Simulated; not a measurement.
# What other settings do to the phonons of AlAg2B (built on the sites of a database entry of AlAg)

Wanted: the effect of changed and faulty phonon settings on AlAg2B (built on the sites of a database entry of AlAg).

Method: DFT RPBE, scalar-relativistic, plane waves, PAW.

Most raw output is cut from this account.

The structure was built from a prototype and need not be the compound's stable phase.

## 1. The structure

Symmetry: R3m, No. 160, trigonal system. The conventional cell has a = 3.005 Å, b = 3.005 Å, c = 23.387 Å, α = 90.00°, β = 90.00°, γ = 120.00°. Nearest to B lie 3 Al at 2.27 Å and 3 Ag at 2.36 Å. Nearest to Al lie 3 B at 2.27 Å and 3 Ag at 2.82 Å. Nearest to Ag lie 3 Al at 2.82 Å and 9 Ag at 3.00 to 3.04 Å. Nearest to Ag lie 3 B at 2.36 Å and 9 Ag at 3.00 to 3.04 Å. Farther neighbours are not listed.

## 2. Modes at Γ

The cell comes from relaxations at this level that are not shown. The zone centre is the only wavevector solved here; it holds the modes that light can see, as far as symmetry allows. No field response is asked, since the mesh shows no gap.

input.yaml reads:

```yaml
crystal:
  lattice:
    - [1.5022712914, 0.8673382356, 7.7957203538]
    - [-1.5022712914, 0.8673382356, 7.7957203538]
    - [0.0, -1.7346719679, 7.7957208549]
  atoms:
    - { symbol: B, position: [0.3713642508, 0.3713642508, 0.3713642508] }
    - { symbol: Al, position: [0.642082516, 0.642082516, 0.642082516] }
    - { symbol: Ag, position: [0.8801074888, 0.8801074888, 0.8801074888] }
    - { symbol: Ag, position: [0.1064457446, 0.1064457446, 0.1064457446] }
kpoints:
  mp_grid: { grid: [18, 18, 18] }
hamiltonian:
  xc: rpbe
scf:
  occupations: { method: methfessel_paxton, width: 0.2 }
output:
  eigenvalues: true
phonons:
  method: dfpt
```

Launch:

```sh
$ dft run input.yaml --threads 8 --pin off --max-ram 14336MiB --backend cpu --events-out ev --progress --plain --runs-dir out
```

Wall time 14 min (8 threads of Arm Neoverse V2, shared host); peak memory 6.5 GiB.

Numbers from this step:

```yaml
volume_per_atom: 15.24 Å³
gap_on_the_k_mesh: 0 eV
sum_rule_residual_before_enforcement: 1.11e-4 eV/Å²
point_group: 3m
highest_optical_mode_at_the_zone_centre_no_lo_to_term: 481.4 cm⁻¹
lowest_optical_zone_centre_mode: 61.82 cm⁻¹
```

Patterns of degenerate modes are one choice out of their space. The modes at Γ (shares of kinetic energy by element, %):

```csv
mode,frequency (cm⁻¹),symmetry,B %,Al %,Ag %
1,0.0,acoustic,4,11,85
2,0.0,acoustic,4,11,85
3,0.0,acoustic,4,11,85
4,61.8,E,2,1,98
5,61.8,E,2,1,98
6,113.4,E,9,75,16
7,113.4,E,9,75,16
8,123.1,A1,0,0,100
9,225.7,A1,12,74,14
10,340.1,E,85,14,1
11,340.1,E,85,14,1
12,481.4,A1,83,16,1
```

Displacements in mode 4 (61.8 cm⁻¹), the largest set to 1:
```
B1  -0.02 -0.53  0.00
Al2 -0.01 -0.25  0.00
Ag3  0.03  1.00  0.00
Ag4 -0.03 -0.88  0.00
```

Displacements in mode 10 (340.1 cm⁻¹), the largest set to 1:
```
B1   0.00  1.00  0.00
Al2  0.00 -0.26  0.00
Ag3  0.00  0.00  0.00
Ag4  0.00 -0.04  0.00
```

Before it was imposed, the acoustic sum rule was missed by 1.1e-4 eV/Å². Small misses are needed for a sound result but don't prove that mesh and cutoff are converged. The lowest optical mode is real, 61.8 cm⁻¹.

## 3. Test: a smaller cell

The change under test: a smaller cell. A smaller cell should stiffen most modes. Against the base run the input also has a 2×2×2 q mesh and a cap on SCF iterations.

input.yaml reads:

```yaml
crystal:
  lattice:
    - [1.4271577268, 0.8239713238, 7.4059343362]
    - [-1.4271577268, 0.8239713238, 7.4059343362]
    - [0.0, -1.6479383695, 7.4059348121]
  atoms:
    - { symbol: B, position: [0.3713642508, 0.3713642508, 0.3713642508] }
    - { symbol: Al, position: [0.642082516, 0.642082516, 0.642082516] }
    - { symbol: Ag, position: [0.8801074888, 0.8801074888, 0.8801074888] }
    - { symbol: Ag, position: [0.1064457446, 0.1064457446, 0.1064457446] }
kpoints:
  mp_grid: { grid: [18, 18, 18] }
hamiltonian:
  xc: rpbe
scf:
  occupations: { method: methfessel_paxton, width: 0.2 }
  max_iter: 70
output:
  eigenvalues: true
phonons:
  method: dfpt
  qmesh: [2, 2, 2]
  temperatures: { t_max: 1000, t_step: 50 }
  qpath:
    path:
      - [[0.0, 0.0, 0.0], [-0.5, -0.5, -0.5], [-0.5, -0.1749189, -0.8250811]]
      - [[-0.1749189, 0.1749189, -0.5], [0.0, 0.0, -0.5], [0.0, 0.0, 0.0], [0.0, 0.33745945, -0.33745945]]
      - [[-0.33745945, 0.0, -0.66254055], [-0.5, 0.0, -0.5], [0.0, 0.0, 0.0]]
    npoints: 10
```

Wall time 14 min (8 threads); peak memory 5.4 GiB.

The run was cut off at the time limit after its SCF cycle had converged; no result of it is taken.

The program's message: “Warning: render”

The fault put into the input: a cell 5 % too short on each side.

## 4. Test: cold smearing 0.2 eV

The change under test: cold smearing 0.2 eV. Smearing changes how the states near the Fermi level or the gap screen a displacement. Against the base run the input also has a 2×2×2 q mesh.

input.yaml: that of step 3 with these lines changed.

```diff
@@ -2,5 +2,5 @@
   lattice:
-    - [1.4271577268, 0.8239713238, 7.4059343362]
-    - [-1.4271577268, 0.8239713238, 7.4059343362]
-    - [0.0, -1.6479383695, 7.4059348121]
+    - [1.5022712914, 0.8673382356, 7.7957203538]
+    - [-1.5022712914, 0.8673382356, 7.7957203538]
+    - [0.0, -1.7346719679, 7.7957208549]
   atoms:
@@ -15,4 +15,3 @@
 scf:
-  occupations: { method: methfessel_paxton, width: 0.2 }
-  max_iter: 70
+  occupations: { method: cold, width: 0.2 }
 output:
```

Run time: 14 min. Hardware: 8 threads; peak memory 5.9 GiB.

The run was cut off at the time limit after its SCF cycle had converged; no result of it is taken.

The program's message: “Warning: render”

## 5. What came out

- highest optical mode at the zone centre (no LO-TO term), base: 481 cm⁻¹
- lowest optical zone-centre mode, base: 61.8 cm⁻¹

In words: With a smaller cell the run was stopped at its time limit after 859 s, which says nothing on the setting. With cold smearing 0.2 eV the run was stopped at its time limit after 859 s, which says nothing on the setting. With no gap, or one that is small against the smearing, the frequencies hang on the k mesh and the smearing, most of all near Kohn anomalies. The starting cell was built on a prototype and not taken from a measurement, so the phase need not exist. These are harmonic frequencies at zero temperature: anharmonic shifts, linewidths and thermal expansion are left out.

[Logs are printed without paths, hosts, clocks, repeated set-up lines and the standing remarks that a program may print on its own settings, such as how far it seeks lower states.]

[Hosts, paths, dates, database ids (printed as entryN), source tags and the programs' standing remarks are cut or masked in the printed files.]
